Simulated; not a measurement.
# Gaps and decay in CdSe/CdS stacks, part 5 of 5

How do the layer thicknesses change the gap of CdSe/CdS? The crystals are CdSe zinc blende(111) and CdS zinc blende(111), on a common net of side 4.384 Å (+0.0 % and +4.4 % against typed lattice constants near PBE's). Layer spacings come from each crystal relaxed along the normal on that net, and the joins take bond lengths estimated from both crystals. The stacks are then relaxed. The first steps treat the bulk crystals alone. r2SCAN has lattice constants of its own, so the true strain differs.

r2SCAN DFT, plane waves, PAW files (the session's first sound run).

So far. Step 13 (Band edges of the superlattice, atomic layers of each …): For the gap on the k-mesh, step 7 gave 1.12 eV; this run, with 12 atoms and atomic layers of each crystal 8×4, gives 1.02 eV. Step 14 (Minibands and complex bands along the stacking, atomic …): At the listed wavevectors the last open channel is at -0.06 eV and the next at +1.02 eV on the grid.

### Step 15. A repeat with changed settings: magnetization = {"spin_polarized": true}

This step: r2SCAN DFT, plane waves, PAW files; complex bands by layer matching along the plane's normal; changed: magnetization = {"spin_polarized": true}.

This run repeats an earlier one, its twin (the minibands run), with one setting changed (magnetization.spin_polarized; files written aside). It is meant to test whether spin polarisation matters.

input.yaml reads:

```yaml
crystal:
  lattice:
    - [4.384, 0.0, 0.0]
    - [-2.192, 3.7966553702, 0.0]
    - [0.0, 0.0, 20.5017925853]
  atoms:
    - { symbol: Se, position: [0.0, 0.0, -5.49704e-05] }
    - { symbol: Cd, position: [0.3333333333, 0.6666666667, 0.0410114254] }
    - { symbol: Se, position: [0.3333333333, 0.6666666667, 0.1708598183] }
    - { symbol: Cd, position: [0.6666666667, 0.3333333333, 0.2120296043] }
    - { symbol: Se, position: [0.6666666667, 0.3333333333, 0.3418791058] }
    - { symbol: Cd, position: [0.0, 0.0, 0.3830628523] }
    - { symbol: Se, position: [0.0, 0.0, 0.5128879729] }
    - { symbol: Cd, position: [0.3333333333, 0.6666666667, 0.5541758236] }
    - { symbol: S, position: [0.3333333333, 0.6666666667, 0.6787001599] }
    - { symbol: Cd, position: [0.6666666667, 0.3333333333, 0.7120422675] }
    - { symbol: S, position: [0.6666666667, 0.3333333333, 0.836679686] }
    - { symbol: Cd, position: [0.0, 0.0, 0.8700357279] }
kpoints:
  mp_grid: { grid: [6, 6, 2] }
scf:
  occupations: { method: fixed }
  max_iter: 120
hamiltonian:
  xc: r2scan
output:
  eigenvalues: true
  transmission:
    leads: [[0, 0]]
    kpoints: [[0.0, 0.0], [0.5, 0.0]]
    e_range: [-1.5, 2.52]
    de: 0.06
magnetization:
  spin_polarized: true
```

On the command line:

```sh
> dft run input.yaml --threads 4 --pin off --max-ram 10240MiB --backend cpu --events-out ev --progress --plain --runs-dir out
```

Numbers of over 12 decimals in the logs are rounded to 6 here.

The log of the run:

```text
[...]
Crystal: 12 atoms, lattice volume = 341.243 Å³
Basis set: ecut = 500 eV, 8553 PW (Γ), exchange–correlation on 128×128×600 points (64 copies of the dense FFT grid, shifted against one another)
Bands: 118, of which v1, the nominal top of the filled ones, is band 98 counted from 1 (97 counted from 0)
Symmetry: 6 space group operations
[...]
k-points: 14 of 72 (time reversal used)
[...]
SCF iter   1: F=—  HF=-73344.186667 eV  |F-HF|=—  |Δ(HF+E_count)|=         —  Δρ=2.37e-2 (↑2.37e-2 ↓2.37e-2)  dr2=7.25e0  dr2_τ=9.78e-3  dr2_m=0.00e0  M=0.000 μB ∫|m|=0.000 μB  β_m=0.30  ethr=3.10e-3  ⟨swp⟩=4.9  Hψ=4850  notcnv=0  defer=251
[...]
spin=Collinear: Resta preconditioning applied to the charge; magnetization (m = ρ↑ − ρ↓) channel mixes plain (no charge-response kernel on spin).
SCF iter   2: F=—  HF=-73342.878919 eV  |F-HF|=—  |Δ(HF+E_count)|=    1.31e0  Δρ=1.46e-2 (↑1.46e-2 ↓1.46e-2)  dr2=2.59e0  dr2_τ=3.24e-2  dr2_m=0.00e0  M=0.000 μB ∫|m|=0.000 μB  β_m=0.51  ethr=3.10e-3  ⟨swp⟩=2.0  Hψ=1971  notcnv=0  defer=216
[...]
SCF iter  10: F=-73342.362474 eV  HF=-73342.362474 eV  |F-HF|=4.93e-9  |Δ(HF+E_count)|=   7.09e-8  Δρ=1.01e-6 (↑1.01e-6 ↓1.01e-6)  dr2=1.55e-8  dr2_τ=1.91e-10  dr2_m=0.00e0  M=0.000 μB ∫|m|=0.000 μB  ethr=5.10e-11  ⟨swp⟩=10.6  Hψ=6580  notcnv=0
SCF 1 converged in 10 iterations: F = -73342.362474 eV  dr2 = 1.55e-8
[...]
transmission: 28 of 112 steps passed
transmission: 56 of 112 steps passed
transmission: 84 of 112 steps passed
transmission: 112 of 112 steps passed
SCF converged after 10 iterations
Magnetization: 0.0000 μB (98.0000 up, 98.0000 down)
Absolute magnetization: 0.0000 μB (∫|ρ↑−ρ↓|)
[...]
Per-site moments (μB) at R_I (Å): [(0.0, 1.098642), (0.0, 1.098126), (0.0, 1.098126), (0.0, 1.098136), (0.0, 1.098136), (0.0, 1.097930), (0.0, 1.097930), (0.0, 1.053101), (0.0, 1.053101), (0.0, 1.054057), (0.0, 1.054057), (0.0, 1.081517)]
Free energy (F): -73342.362474 eV
[...]
Internal energy: -73342.362474 eV  (E = F + TS)
E sigma→0 (E₀):  -73342.362474 eV
Fermi energy:    6.382923 eV
[...]
--- Band table (eV; the first three rows and the last of 28) ---
  k-point 0 ↑: bands = [... 94 lower, 6.1641, 6.3468, 6.3468, 6.3829, 7.4021, 8.5477, 8.5731, 8.9465, ... 16 higher]
  k-point 1 ↑: bands = [... 94 lower, 6.1961, 6.1961, 6.3362, 6.3362, 7.8800, 7.9321, 8.8554, 8.9848, ... 16 higher]
  k-point 2 ↑: bands = [... 94 lower, 5.7464, 5.9954, 6.1511, 6.2015, 8.5917, 9.1884, 9.3610, 9.7762, ... 16 higher]
  k-point 13 ↓: bands = [... 94 lower, 5.1225, 5.1475, 5.1523, 5.1915, 10.9745, 10.9906, 11.0330, 11.1404, ... 16 higher]
--- Transmission ---
  basis      : 163 plane waves across, 28 finite elements along
  points     : 2, as listed
[...]
crystal 0  : S2Cd6Se4, at the sites [0, 0], period 20.5018 Å: whole cells are its period
[...]
channels       : 0.000000e0 up, 0.000000e0 down
[...]
slowest decay  : 0.0842 /Å at (0.0000, 0.0000)
```

Run time: 84 s. Hardware: 4 threads of Arm Neoverse V1, shared host; peak memory 2.2 GiB.

Lower lead, spin up, k parallel (0, 0); values up to 0.879 1/Å, a degenerate pair printed once or twice; energies at which all values exceed this have no row. Table of Im kz of the slowest decaying states by energy, zero at the highest filled level on the SCF mesh:

| energy (eV) | decay 1 (Å⁻¹) | decay 2 (Å⁻¹) | decay 3 (Å⁻¹) |
| --- | --- | --- | --- |
| -1.50 | 0.00543 | 0.516 | - |
| -1.32 | 0.434 | - | - |
| -1.14 | 0.295 | - | - |
| -0.90 | 0.216 | - | - |
| -0.72 | 0.0966 | - | - |
| -0.54 | 0.0107 | 0.0772 | - |
| -0.36 | 0.0694 | - | - |
| -0.18 | 0.0449 | - | - |
| 0.00 | 0.00136 | 0.156 | - |
| 0.06 | 0.0393 | 0.226 | - |
| 0.24 | 0.0711 | 0.333 | - |
| 0.42 | 0.0828 | 0.397 | - |
| 0.60 | 0.0833 | 0.442 | - |
| 0.78 | 0.0722 | 0.476 | 0.869 |
| 0.96 | 0.0402 | 0.503 | 0.832 |
| 1.20 | 0.530 | 0.780 | - |
| 1.38 | 0.545 | 0.737 | - |
| 1.56 | 0.557 | 0.692 | - |
| 1.74 | 0.567 | 0.642 | - |
| 1.92 | 0.574 | 0.587 | - |
| 2.16 | 0.500 | 0.580 | - |
| 2.34 | 0.413 | 0.582 | - |
| 2.52 | 0.0748 | 0.244 | 0.583 |

Lower lead, spin up, k parallel (0, 0). Re kz of states that move upwards against energy, zero at the highest filled level on the SCF mesh:

| energy (eV) | channel 1 (Å⁻¹) | channel 2 (Å⁻¹) | channel 3 (Å⁻¹) |
| --- | --- | --- | --- |
| -1.50 | - | - | - |
| -1.38 | 0.0163 | - | - |
| -1.26 | 0.0367 | - | - |
| -1.20 | 0.0468 | - | - |
| -1.08 | 0.0670 | - | - |
| -0.96 | 0.0874 | - | - |
| -0.84 | 0.108 | - | - |
| -0.72 | 0.130 | - | - |
| -0.66 | 0.144 | - | - |
| -0.54 | - | - | - |
| -0.42 | -0.128 | -0.0914 | -0.0914 |
| -0.30 | -0.103 | - | - |
| -0.18 | -0.0758 | - | - |
| -0.06 | -0.0415 | - | - |
| 0.00 | - | - | - |
| 0.12 | - | - | - |
| 0.24 | - | - | - |
| 0.36 | - | - | - |
| 0.48 | - | - | - |
| 0.54 | - | - | - |
| 0.66 | - | - | - |
| 0.78 | - | - | - |
| 0.90 | - | - | - |
| 1.02 | 0.00523 | - | - |
| 1.08 | 0.0436 | - | - |
| 1.20 | 0.0797 | - | - |
| 1.32 | 0.109 | - | - |
| 1.44 | 0.136 | - | - |
| 1.56 | -0.148 | - | - |
| 1.68 | -0.120 | - | - |
| 1.74 | -0.106 | - | - |
| 1.86 | -0.0794 | - | - |
| 1.98 | -0.0512 | - | - |
| 2.10 | -0.0208 | - | - |
| 2.22 | 0.0118 | - | - |
| 2.28 | 0.0310 | - | - |
| 2.40 | 0.0784 | - | - |
| 2.52 | - | - | - |

Lower lead, spin up, k parallel (0.5, 0); values up to 0.879 1/Å, a degenerate pair printed once or twice; energies at which all values exceed this have no row. Im kz of the slowest decaying states against energy, zero at the highest filled level on the SCF mesh:

| energy (eV) | decay 1 (Å⁻¹) | decay 2 (Å⁻¹) | decay 3 (Å⁻¹) | decay 4 (Å⁻¹) |
| --- | --- | --- | --- | --- |
| -1.5000 | 0.159 | - | - | - |
| -1.2600 | 0.232 | - | - | - |
| -1.0200 | 0.275 | - | - | - |
| -0.7800 | 0.0321 | 0.305 | - | - |
| -0.4800 | 0.113 | 0.269 | 0.330 | - |
| -0.2400 | 0.168 | 0.344 | 0.347 | - |
| 0.0000 | 0.201 | 0.354 | 0.400 | - |
| 0.2400 | 0.223 | 0.361 | 0.439 | - |
| 0.4800 | 0.238 | 0.365 | 0.470 | - |
| 0.7200 | 0.246 | 0.366 | 0.494 | - |
| 1.0200 | 0.251 | 0.364 | 0.518 | 0.851 |
| 1.2600 | 0.250 | 0.360 | 0.532 | 0.811 |
| 1.5000 | 0.244 | 0.354 | 0.543 | 0.770 |
| 1.7400 | 0.235 | 0.345 | 0.551 | 0.728 |
| 1.9800 | 0.221 | 0.334 | 0.557 | 0.684 |
| 2.2200 | 0.201 | 0.320 | 0.560 | 0.637 |
| 2.5200 | 0.165 | 0.297 | 0.562 | 0.575 |

Lower lead, spin dn, k parallel (0, 0); values up to 0.879 1/Å, a degenerate pair printed once or twice; energies at which all values exceed this have no row. The Im kz of the slowest decaying states by energy, zero at the highest filled level on the SCF mesh:

| energy (eV) | decay 1 (Å⁻¹) | decay 2 (Å⁻¹) | decay 3 (Å⁻¹) |
| --- | --- | --- | --- |
| -1.50 | 0.00543 | 0.516 | - |
| -1.38 | 0.464 | - | - |
| -1.26 | 0.399 | - | - |
| -1.20 | 0.355 | - | - |
| -1.08 | 0.149 | - | - |
| -0.96 | 0.240 | - | - |
| -0.84 | 0.171 | - | - |
| -0.72 | 0.0966 | - | - |
| -0.66 | 0.0795 | - | - |
| -0.54 | 0.0107 | 0.0772 | - |
| -0.42 | - | - | - |
| -0.30 | 0.0919 | - | - |
| -0.18 | 0.0449 | - | - |
| -0.06 | 0.0836 | - | - |
| 0.00 | 0.00136 | 0.156 | - |
| 0.12 | 0.0538 | 0.271 | - |
| 0.24 | 0.0711 | 0.333 | - |
| 0.36 | 0.0803 | 0.378 | - |
| 0.48 | 0.0842 | 0.413 | - |
| 0.54 | 0.0843 | 0.428 | - |
| 0.66 | 0.0810 | 0.454 | - |
| 0.78 | 0.0722 | 0.476 | 0.869 |
| 0.90 | 0.0551 | 0.495 | 0.845 |
| 1.02 | 0.510 | 0.820 | - |
| 1.08 | 0.517 | 0.807 | - |
| 1.20 | 0.530 | 0.780 | - |
| 1.32 | 0.541 | 0.752 | - |
| 1.44 | 0.550 | 0.722 | - |
| 1.56 | 0.557 | 0.692 | - |
| 1.68 | 0.564 | 0.659 | - |
| 1.74 | 0.567 | 0.642 | - |
| 1.86 | 0.572 | 0.606 | - |
| 1.98 | 0.567 | 0.576 | - |
| 2.10 | 0.524 | 0.579 | - |
| 2.22 | 0.474 | 0.581 | - |
| 2.28 | 0.446 | 0.582 | - |
| 2.40 | 0.375 | 0.583 | - |
| 2.52 | 0.0748 | 0.244 | 0.583 |

Lower lead, spin dn, k parallel (0, 0). The Re kz of states that move upwards by energy, zero at the highest filled level on the SCF mesh:

| energy (eV) | channel 1 (Å⁻¹) | channel 2 (Å⁻¹) | channel 3 (Å⁻¹) |
| --- | --- | --- | --- |
| -1.50 | - | - | - |
| -1.32 | 0.0266 | - | - |
| -1.14 | 0.0569 | - | - |
| -0.90 | 0.0977 | - | - |
| -0.72 | 0.130 | - | - |
| -0.54 | - | - | - |
| -0.36 | -0.115 | - | - |
| -0.18 | -0.0758 | - | - |
| 0.00 | - | - | - |
| 0.06 | - | - | - |
| 0.24 | - | - | - |
| 0.42 | - | - | - |
| 0.60 | - | - | - |
| 0.78 | - | - | - |
| 0.96 | - | - | - |
| 1.20 | 0.0797 | - | - |
| 1.38 | 0.122 | - | - |
| 1.56 | -0.148 | - | - |
| 1.74 | -0.106 | - | - |
| 1.92 | -0.0655 | - | - |
| 2.16 | -0.00336 | - | - |
| 2.34 | 0.0524 | - | - |
| 2.52 | - | - | - |

Lower lead, spin dn, k parallel (0.5, 0); values up to 0.879 1/Å, a degenerate pair printed once or twice; energies at which all values exceed this have no row. Im kz of the slowest decaying states against energy, zero at the highest filled level on the SCF mesh:

| energy (eV) | decay 1 (Å⁻¹) | decay 2 (Å⁻¹) | decay 3 (Å⁻¹) | decay 4 (Å⁻¹) |
| --- | --- | --- | --- | --- |
| -1.5000 | 0.159 | - | - | - |
| -1.2600 | 0.232 | - | - | - |
| -1.0200 | 0.275 | - | - | - |
| -0.7800 | 0.0321 | 0.305 | - | - |
| -0.4800 | 0.113 | 0.269 | 0.330 | - |
| -0.2400 | 0.168 | 0.344 | 0.347 | - |
| 0.0000 | 0.201 | 0.354 | 0.400 | - |
| 0.2400 | 0.223 | 0.361 | 0.439 | - |
| 0.4800 | 0.238 | 0.365 | 0.470 | - |
| 0.7200 | 0.246 | 0.366 | 0.494 | - |
| 1.0200 | 0.251 | 0.364 | 0.518 | 0.851 |
| 1.2600 | 0.250 | 0.360 | 0.532 | 0.811 |
| 1.5000 | 0.244 | 0.354 | 0.543 | 0.770 |
| 1.7400 | 0.235 | 0.345 | 0.551 | 0.728 |
| 1.9800 | 0.221 | 0.334 | 0.557 | 0.684 |
| 2.2200 | 0.201 | 0.320 | 0.560 | 0.637 |
| 2.5200 | 0.165 | 0.297 | 0.562 | 0.575 |

The least decay constant is 0.0842 Å⁻¹ against 0.0842 Å⁻¹ in the twin: no change within 1 %, at 1.5 times the CPU time.

### Step 16. Summary of results

```
gap, 2+8 layers                                    : 1.12 eV
gap, 4+2 layers                                    : 1.02 eV
gap, 8+4 layers                                    : 1.02 eV
least decay at +0.54 eV, listed points, 2+8 layers : 0.101 Å⁻¹
least decay at +0.48 eV, listed points, 4+2 layers : 0.0842 Å⁻¹
least decay at +0.48 eV, listed points, 8+4 layers : 0.0842 Å⁻¹
```

What this shows: The gap is smallest for 4+2 layers and largest for 2+8, a spread of 0.10 eV (1.02 to 1.12 eV). Both layers differ between these two. r2SCAN still narrows gaps, if less than LDA and GGA do.

[Logs are printed without paths, hosts, clocks, repeated set-up lines and the standing remarks that a program may print on its own settings, such as how far it seeks lower states.]

[Hosts, paths, dates, database ids (printed as entryN), source tags and the programs' standing remarks are cut or masked in the printed files.]
